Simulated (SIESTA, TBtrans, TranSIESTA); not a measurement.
# Green-function transport: Cr chain with an N atom bridging one bond, part 2 of 6

Wanted: T(E) and the current-voltage curve of Cr chain with an N atom bridging one bond. The current runs along the third cell vector; the first and last atoms are layers of the leads.

SIESTA 5.4.2, TranSIESTA 5.4.2 and TBtrans 5.4.2; LDA, numerical atomic orbitals (DZP), PseudoDojo norm-conserving files converted to PSML; Green functions with half-infinite leads (the session's first sound run).

So far. Step 2 (Bulk run of the lead): SIESTA lists orbital radii in bohr. The longest on the lead's atoms, 7.43 bohr, is 3.93 Å, so two such orbitals overlap up to 7.86 Å; the nearest atoms of layers two apart are 12.00 Å apart. The projectors of the pseudopotentials let the Hamiltonian reach a little farther than the overlap.

### 3. Self-consistent junction, 0 V

This step: LDA, numerical atomic orbitals (DZP), PseudoDojo norm-conserving files converted to PSML; open system by non-equilibrium Green functions (TranSIESTA 5.4.2).

Now the junction itself. A periodic cycle gives a start, then the density is found from Green functions with open boundaries, summed on a complex contour that starts below the deepest valence shell.

The input, DEV.fdf:

```
SystemLabel DEV
NumberOfAtoms 13
NumberOfSpecies 2
%block ChemicalSpeciesLabel
  1 24 Cr
  2 7 N
%endblock ChemicalSpeciesLabel
LatticeConstant 1.0 Ang
%block LatticeVectors
  9.000000 0.000000 0.000000
  0.000000 9.000000 0.000000
  0.000000 0.000000 29.000000
%endblock LatticeVectors
AtomicCoordinatesFormat Ang
%block AtomicCoordinatesAndAtomicSpecies
  4.500000 4.500000 1.200000 1
  4.500000 4.500000 3.600000 1
  4.500000 4.500000 6.000000 1
  4.500000 4.500000 8.400000 1
  4.500000 4.500000 10.800000 1
  4.500000 4.500000 13.200000 1
  5.650218 4.500000 14.500000 2
  4.500000 4.500000 15.800000 1
  4.500000 4.500000 18.200000 1
  4.500000 4.500000 20.600000 1
  4.500000 4.500000 23.000000 1
  4.500000 4.500000 25.400000 1
  4.500000 4.500000 27.800000 1
%endblock AtomicCoordinatesAndAtomicSpecies
%block DM.InitSpin
  1 4.00
  2 4.00
  3 4.00
  4 4.00
  5 4.00
  6 4.00
  8 4.00
  9 4.00
  10 4.00
  11 4.00
  12 4.00
  13 4.00
%endblock DM.InitSpin
XC.Functional LDA
XC.Authors PW92
PAO.BasisSize DZP
PAO.EnergyShift 0.01 Ry
PAO.SplitNorm 0.15
Mesh.Cutoff 300 Ry
ElectronicTemperature 300 K
Spin polarized
MaxSCFIterations 200
SCF.MustConverge true
SCF.DM.Tolerance 0.002
SCF.H.Tolerance 0.03 eV
TS.SCF.DM.Tolerance 0.0001
TS.SCF.H.Tolerance 2.205e-04 Ry
SCF.Mixer.Method Pulay
SCF.Mixer.Weight 0.05
SCF.Mixer.History 10
WriteMullikenPop 1
%block kgrid.MonkhorstPack
  1 0 0 0.0
  0 1 0 0.0
  0 0 6 0.0
%endblock kgrid.MonkhorstPack
%block TS.Elecs
  Left
  Right
%endblock TS.Elecs
%block TS.Elec.Left
  HS ELEC.TSHS
  DM-init bulk
  chemical-potential Left
  semi-inf-direction -A3
  electrode-position 1
  bulk true
  Eta 0.0001 eV
  Out-of-core true
  tbt.Out-of-core false
%endblock TS.Elec.Left
%block TS.Elec.Right
  HS ELEC.TSHS
  DM-init bulk
  chemical-potential Right
  semi-inf-direction +A3
  electrode-position end -1
  bulk true
  Eta 0.0001 eV
  Out-of-core true
  tbt.Out-of-core false
%endblock TS.Elec.Right
%block TS.ChemPots
  Left
  Right
%endblock TS.ChemPots
%block TS.ChemPot.Left
  mu V/2
  contour.eq
    begin
      C-Left
      T-Left
    end
%endblock TS.ChemPot.Left
%block TS.Contour.C-Left
  part circle
  from -90.0 eV + V/2 to -10 kT + V/2
  points 40
  method g-legendre
%endblock TS.Contour.C-Left
%block TS.Contour.T-Left
  part tail
  from prev to inf
  points 10
  method g-fermi
%endblock TS.Contour.T-Left
%block TS.ChemPot.Right
  mu -V/2
  contour.eq
    begin
      C-Right
      T-Right
    end
%endblock TS.ChemPot.Right
%block TS.Contour.C-Right
  part circle
  from -90.0 eV - V/2 to -10 kT - V/2
  points 40
  method g-legendre
%endblock TS.Contour.C-Right
%block TS.Contour.T-Right
  part tail
  from prev to inf
  points 10
  method g-fermi
%endblock TS.Contour.T-Right
TS.Elecs.Neglect.Principal true
TS.Contours.Eq.Pole 2.5 eV
%block TS.Contours.nEq
  neq
%endblock TS.Contours.nEq
%block TS.Contour.nEq.neq
  part line
  from -|V|/2 - 5 kT to |V|/2 + 5 kT
  delta 0.02 eV
  method mid-rule
%endblock TS.Contour.nEq.neq
SaveElectrostaticPotential true
DM.UseSaveDM true
SolutionMethod transiesta
TS.Voltage 0 eV
TS.SCF.dQ.Converge false
TS.Contours.nEq.Eta 0.005 eV
```

Run with:

```bash
> OMP_NUM_THREADS=1 mpirun -n 4 siesta DEV.fdf > main.scf0.out
```

What it wrote:

```text
[set-up: chosen lines alone; mixer, timer, moment and ruler lines and repeats of a warning are left out throughout]
                           *  WELCOME TO SIESTA  *
reinit: Reading from file DEV.fdf
reinit: System Label: DEV
Semicore shell(s) with  8 electrons included in the valence for Cr
# WARNING: This information might be incomplete!
siesta: System type = chain
initatomlists: Number of atoms, orbitals, and projectors:     13   241   224
redata: Spin configuration                          = collinear
redata: Mesh Cutoff                                 =   300.0000 Ry
redata: Max. number of SCF Iter                     =      200
Total number of electrons:   173.000000
siesta: k-grid: Number of k-points = 4
ts: Voltage                                         =    0.0000 Volts
ts: Electronic temperature                          =  300.000000 K
ts: Solution method                                 =    BTD
ts:           >> Electrodes <<
ts: >> Left
ts:   Semi-infinite direction for electrode         = negative wrt. E3
ts:   Chemical shift                                =    0.000000 eV
ts:   Electronic temperature                        =  300.000000 K
ts:   Bulk H, S in electrode region                 =    T
ts: >> Right
ts:   Semi-infinite direction for electrode         = positive wrt. E3
ts:   Chemical shift                                =    0.000000 eV
ts:   Electronic temperature                        =  300.000000 K
ts:   Bulk H, S in electrode region                 =    T
ts:            >> Residual contour <<
ts:    Number of poles                              =   16
ts:          >> Equilibrium contour <<
 Left principal cell is perfect!
 Right principal cell is perfect!
Attempting to read DM, EDM from TSDE file... Failed...
Attempting to read DM from file... Failed...
transiesta: Initialization run using siesta
InitMesh: MESH = 96 x 96 x 320 = 2949120
InitMesh: Mesh cutoff (required, used) =   300.000   314.456 Ry
[...]
iscf     Eharris(eV)        E_KS(eV)     FreeEng(eV)     dDmax    Ef(eV) dHmax(eV)
   scf:    1   -28355.680868   -28966.581751   -28966.684926  0.703018 -0.160739 36.663211
   scf:    2   -29126.668716   -29096.684199   -29096.768710  0.474052 -0.988033 60.661199
   scf:    3   -29153.284299   -29129.000395   -29129.086563  0.154166 -1.108535 45.185287
   scf:    4   -29289.575340   -29237.915637   -29237.997305  0.299665 -2.655662 16.540350
   scf:    5   -29260.740645   -29253.161636   -29253.229665  0.251084 -3.247171  4.242160
   scf:    6   -29255.368804   -29254.437868   -29254.494582  0.048650 -3.376425  2.173098
   scf:    7   -29255.257900   -29254.877320   -29254.924082  0.014387 -3.419611  1.311462
   scf:    8   -29255.000160   -29255.262317   -29255.287689  0.049092 -3.529457  2.091424
   scf:    9   -29255.028337   -29255.286077   -29255.315096  0.025312 -3.549571  2.766865
   scf:   10   -29254.246981   -29254.953433   -29254.978189  0.019822 -3.475630  4.595181
   scf:   11   -29255.727193   -29255.540915   -29255.569028  0.038423 -3.395209  1.333543
   scf:   12   -29255.584987   -29255.568346   -29255.596324  0.004800 -3.377984  0.762069
   scf:   13   -29254.976017   -29255.412994   -29255.442098  0.015367 -3.357722  2.210299
   scf:   14   -29255.153290   -29255.513238   -29255.540793  0.017159 -3.387511  1.528849
   scf:   15   -29255.608286   -29255.587820   -29255.615949  0.006907 -3.400130  0.452059
   scf:   16   -29255.591379   -29255.592504   -29255.621051  0.003581 -3.401286  0.106658
   scf:   17   -29255.590988   -29255.592031   -29255.620587  0.000720 -3.401850  0.164476
   scf:   18   -29255.593445   -29255.593147   -29255.621575  0.000926 -3.403875  0.041374
   scf:   19   -29255.594161   -29255.593679   -29255.621919  0.001670 -3.409946  0.032057
   scf:   20   -29255.593803   -29255.593745   -29255.621973  0.000159 -3.409985  0.027946
SCF Convergence by DM+H criterion
max |DM_out - DM_in|         :     0.0001585934
max |H_out - H_in|      (eV) :     0.0279459950
SCF cycle converged after 20 iterations
[...]
*  WELCOME TO TRANSIESTA  *
[...]
transiesta: Initializing bulk DM in electrodes.
[...]
transiesta: Charge distribution, target =    173.00000
Total charge                  [Q]  :    115.30234     57.73525    173.03759
Device                        [D]  :     38.79986     21.53796
Left                          [E1] :    37.59390     17.70159
Left                 / device [C1] :     0.43778      0.26435
Right                         [E2] :    37.59390     17.70159
Right                / device [C2] :     0.43778      0.26435
Other                         [O]  :      0.43911      0.26539
Excess charge                [dQ]  :  3.75880E-02
ts-q:         D        E1        C1        E2        C2         dQ    Qup-Qdn
ts-q:    60.232    55.295     0.686    55.295     0.686 -0.100E+00  0.575E+02
[...]
iscf     Eharris(eV)        E_KS(eV)     FreeEng(eV)     dDmax    Ef(eV) dHmax(eV)
ts-scf:    1   -36286.534857   -36287.570917   -36287.570917  0.011542 -3.409985  0.829853
ts-q:    60.442    55.295     0.697    55.295     0.697  0.131E+00  0.576E+02
[... further lines left out ...]
ts-q:    60.335    55.295     0.697    55.295     0.697  0.242E-01  0.576E+02
ts-scf:    5   -36288.678781   -36288.614566   -36288.614566  0.001192 -3.409985  0.061949
ts-q:    60.329    55.295     0.696    55.295     0.696  0.173E-01  0.576E+02
ts-scf:    6   -36288.484117   -36288.549295   -36288.549295  0.000480 -3.409985  0.030139
ts-q:    60.331    55.295     0.695    55.295     0.695  0.166E-01  0.576E+02
ts-scf:    7   -36288.293174   -36288.421244   -36288.421244  0.002228 -3.409985  0.044455
ts-q:    60.343    55.295     0.695    55.295     0.695  0.293E-01  0.576E+02
ts-scf:    8   -36288.623275   -36288.522785   -36288.522785  0.000858 -3.409985  0.069893
ts-q:    60.318    55.295     0.694    55.295     0.694  0.858E-03  0.576E+02
ts-scf:    9   -36288.218450   -36288.371363   -36288.371363  0.001366 -3.409985  0.152649
ts-q:    60.342    55.295     0.695    55.295     0.695  0.282E-01  0.576E+02
ts-scf:   10   -36288.767322   -36288.570802   -36288.570802  0.001259 -3.409985  0.074479
ts-q:    60.336    55.295     0.695    55.295     0.695  0.226E-01  0.576E+02
ts-scf:   11   -36288.536862   -36288.553757   -36288.553757  0.000314 -3.409985  0.016007
ts-q:    60.336    55.295     0.695    55.295     0.695  0.212E-01  0.576E+02
ts-scf:   12   -36288.484144   -36288.518924   -36288.518924  0.000329 -3.409985  0.017459
ts-q:    60.334    55.295     0.695    55.295     0.695  0.196E-01  0.576E+02
ts-scf:   13   -36288.509073   -36288.513973   -36288.513973  0.000111 -3.409985  0.000983
ts-q:    60.334    55.295     0.695    55.295     0.695  0.197E-01  0.576E+02
ts-scf:   14   -36288.513701   -36288.513838   -36288.513838  0.000117 -3.409985  0.000911
ts-q:    60.335    55.295     0.695    55.295     0.695  0.196E-01  0.576E+02
ts-scf:   15   -36288.508751   -36288.511294   -36288.511294  0.000298 -3.409985  0.000475
ts-q:    60.335    55.295     0.695    55.295     0.695  0.196E-01  0.576E+02
ts-scf:   16   -36288.511028   -36288.511161   -36288.511161  0.000049 -3.409985  0.000424
SCF Convergence by DM+H criterion
max |DM_out - DM_in|         :     0.0000486677
max |H_out - H_in|      (eV) :     0.0004242198
     Q(TS) - Q(dev)          :     0.0196275513
SCF cycle converged after 16 iterations
[...]
siesta: E_KS(eV) =           -29256.0263
[...]
Max    1.713900    constrained
[...]
Max    1.713900    constrained
[...]
transiesta: Charge distribution, target =    173.00000
Total charge                  [Q]  :    115.29623     57.72340    173.01963
Device                        [D]  :     38.80962     21.52492
Left                          [E1] :    37.59390     17.70159
Left                 / device [C1] :     0.42985      0.26495
Right                         [E2] :    37.59390     17.70159
Right                / device [C2] :     0.42985      0.26495
Other                         [O]  :      0.43911      0.26539
Excess charge                [dQ]  :  1.96276E-02
[...]
siesta: Final energy (eV):
siesta:  Band Struct. =   -5415.843224
siesta:       Kinetic =   13071.840413
siesta:       Hartree =   23156.535983
siesta:         Edftu =       0.000000
siesta:       Eso     =       0.000000
siesta:    Ext. field =       0.000000
siesta:         Exch. =   -4005.118187
siesta:         Corr. =    -353.749275
siesta:     Bulk bias =       0.000000
siesta:   Exch.-corr. =   -4358.867462
siesta:  Ion-electron =  -60318.740625
siesta:       Ion-ion =    -806.794636
siesta:       Ekinion =       0.000000
siesta: D3 dispersion =       0.000000
siesta:         Total =  -29256.026326
ts:         E-dN  =       0.000000
ts:     Band Stru =   -1854.279728
ts:       Kinetic =    4469.801545
ts:      Ion-elec =  -58749.186591
ts:         Total =  -36288.511161
siesta:         Fermi =      -3.409985
siesta: Atomic forces (eV/Ang):
siesta:      1    0.000006    0.000000   -0.015926
siesta:      2    0.000070    0.000000    0.012187
siesta:      3    0.006623    0.000000    0.024572
siesta:      4   -0.005021   -0.000000   -0.114666
siesta:      5    0.047896    0.000000    0.271227
siesta:      6    0.565372    0.000000    1.713900
siesta:      7   -1.231232    0.000000   -0.000004
siesta:      8    0.565369    0.000000   -1.713894
siesta:      9    0.047896    0.000000   -0.271238
siesta:     10   -0.005021    0.000000    0.114676
siesta:     11    0.006623    0.000000   -0.024571
siesta:     12    0.000070    0.000000   -0.012188
siesta:     13    0.000006    0.000000    0.015925
siesta: ----------------------------------------
siesta:    Tot   -0.001342    0.000000   -0.000000
[...]
WARNING: BASIS_ENTHALPY and BASIS_HARRIS_ENTHALPY files are deprecated. They will be removed in future releases.
[...]
Mulliken Atomic Populations:
Atom #   charge [q] valence [e]      Sz [e]  Species
     1     0.000000   14.000000    5.016506  Cr
     2    -0.000000   14.000000    5.016506  Cr
     3    -0.000283   14.000283    5.017777  Cr
     4     0.005137   13.994863    5.010827  Cr
     5     0.059433   13.940567    4.955036  Cr
     6     0.118054   13.881946    4.010242  Cr
     7    -0.384309    5.384309   -0.480961  N
     8     0.118052   13.881948    4.010243  Cr
     9     0.059435   13.940565    4.955036  Cr
    10     0.005137   13.994863    5.010827  Cr
    11    -0.000283   14.000283    5.017777  Cr
    12    -0.000000   14.000000    5.016506  Cr
    13    -0.000000   14.000000    5.016506  Cr
-------------------------------------------
 Total    -0.019628               57.572826
[...]
dhscf: Vacuum level (max, mean) =    0.986522    0.192121 eV
[...]
Job completed
Job completed
```

Run time: 32 s. Hardware: 4 MPI ranks of Arm Neoverse V1, shared host; peak memory 1.1 GiB.

This step gave:

| Quantity | Value |
| --- | --- |
| orbitals | 241 |
| excess charge of the open region | 0.0196 e |

Mulliken moment by atom:

| atom | Mulliken moment (μB) |
| --- | --- |
| Cr1 | 5.02 |
| Cr2 | 5.02 |
| Cr3 | 5.02 |
| Cr4 | 5.01 |
| Cr5 | 4.96 |
| Cr6 | 4.01 |
| N7 | -0.48 |
| Cr8 | 4.01 |
| Cr9 | 4.96 |
| Cr10 | 5.01 |
| Cr11 | 5.02 |
| Cr12 | 5.02 |
| Cr13 | 5.02 |

The open region is not held to a fixed charge; it ends 0.020 electron over neutrality, which is small. The largest force on an atom between the electrode layers and over 3 Å from them is 1.8 eV/Å, so this geometry lies well off its minimum at this level.

(Continued in part 3 of 6.)

[Logs are printed without paths, hosts, clocks, repeated set-up lines and the standing remarks that a program may print on its own settings, such as how far it seeks lower states.]

[Hosts, paths, dates, database ids (printed as entryN), source tags and the programs' standing remarks are cut or masked in the printed files.]

[The hand estimate by Mott's formula is printed only where it lies within 25 % of the full integral.]
